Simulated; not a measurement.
## Simulated STM of Mo(110)-(2x1)-Fe surface alloy

The cell holds 8 atoms: 7 Mo and 1 Fe. Its edges and angles: a = 5.456 Å, b = 2.728 Å, c = 23.982 Å, α = 90.0°, β = 90.0°, γ = 70.5°. Vacuum lies along c.

```
Mo Fe
1.0
     5.45596    0.00000    0.00000
     0.90933    2.57196    0.00000
     0.00000    0.00000   23.98216
Mo Fe
7 1
Direct
  0.00000 0.00000 0.35443
  0.50000 0.00000 0.35443
  0.25000 0.50000 0.44731
  0.75000 0.50000 0.44731
  0.99948 0.99034 0.53952
  0.50052 0.00966 0.53952
  0.25000 0.50000 0.62419
  0.75000 0.50000 0.62082
```

* method: plane-wave DFT, PBEsol, built-in PAW; Tersoff-Hamann images (and 1 further level or step)
* program: unnamed code
* settings of one run: cutoff 420 eV, 12×24×1 k-mesh, Fermi-Dirac occupations, smearing width 0.05 eV, collinear spin, surface Mo(110)-(2x1)-Fe surface alloy, biases (-0.3, -1, -2, 0.3, 1, 2) V, heights (3, 4.5) Å, starting moments 0 0 0 0 0 0 0 3 μB
* cost: 4 runs, 18 min in all on 4 threads of Arm Neoverse V2, shared host (the runs of this entry)
* notes: The run is spin-polarised, with a total moment of 2.33 μB a cell (absolute 3.02). The program’s warnings: published levels not confirmed and xc potential rough in thin density. The in-plane cell was held at the value typed in, not relaxed. Spin-orbit coupling is left out, which matters for the bands of elements this heavy.
* work function: 4.49 eV
* filled states, sample bias -0.3 V, setpoint the mean density at 3 Å: corrugation 0.13 Å, highest 1.4 Å off the nearest upper atom (Mo)
* filled states, sample bias -0.3 V, setpoint the mean density at 4.5 Å: corrugation 0.063 Å, highest 1.4 Å off the nearest upper atom (Mo)
* filled states, sample bias -1 V, setpoint the mean density at 3 Å: corrugation 0.090 Å, highest 1.4 Å off the nearest upper atom (Mo)
* filled states, sample bias -1 V, setpoint the mean density at 4.5 Å: corrugation 0.026 Å, highest 1.4 Å off the nearest upper atom (Mo)
* filled states, sample bias -2 V, setpoint the mean density at 3 Å: corrugation 0.12 Å, highest 1.4 Å off the nearest upper atom (Mo)
* filled states, sample bias -2 V, setpoint the mean density at 4.5 Å: corrugation 0.043 Å, highest 1.4 Å off the nearest upper atom (Mo)
* empty states, sample bias +0.3 V, setpoint the mean density at 3 Å: corrugation 0.27 Å, highest 1.4 Å off the nearest upper atom (Mo)
* empty states, sample bias +0.3 V, setpoint the mean density at 4.5 Å: corrugation 0.15 Å, highest 1.4 Å off the nearest upper atom (Mo)
* empty states, sample bias +1 V, setpoint the mean density at 3 Å: corrugation 0.37 Å, highest 1.4 Å off the nearest upper atom (Mo)
* empty states, sample bias +1 V, setpoint the mean density at 4.5 Å: corrugation 0.22 Å, highest 1.4 Å off the nearest upper atom (Mo)
* empty states, sample bias +2 V, setpoint the mean density at 3 Å: corrugation 0.52 Å, highest over Mo
* empty states, sample bias +2 V, setpoint the mean density at 4.5 Å: corrugation 0.32 Å, highest over Mo

The bright spots lie over a site between the upper atoms in the filled states and over a site between the upper atoms or, by bias and height, over Mo in the empty states, with corrugations from 0.026 to 0.52 Å. Between 3 and 5 Å the density falls as exp(−2κz) with κ from 1.00 to 1.19 Å⁻¹, so the current drops by a factor of 7.3 to 11 per ångström.

[Logs are printed without paths, hosts, clocks, repeated set-up lines and the standing remarks that a program may print on its own settings, such as how far it seeks lower states.]

[Hosts, paths, dates, database ids (printed as entryN), source tags and the programs' standing remarks are cut or masked in the printed files.]
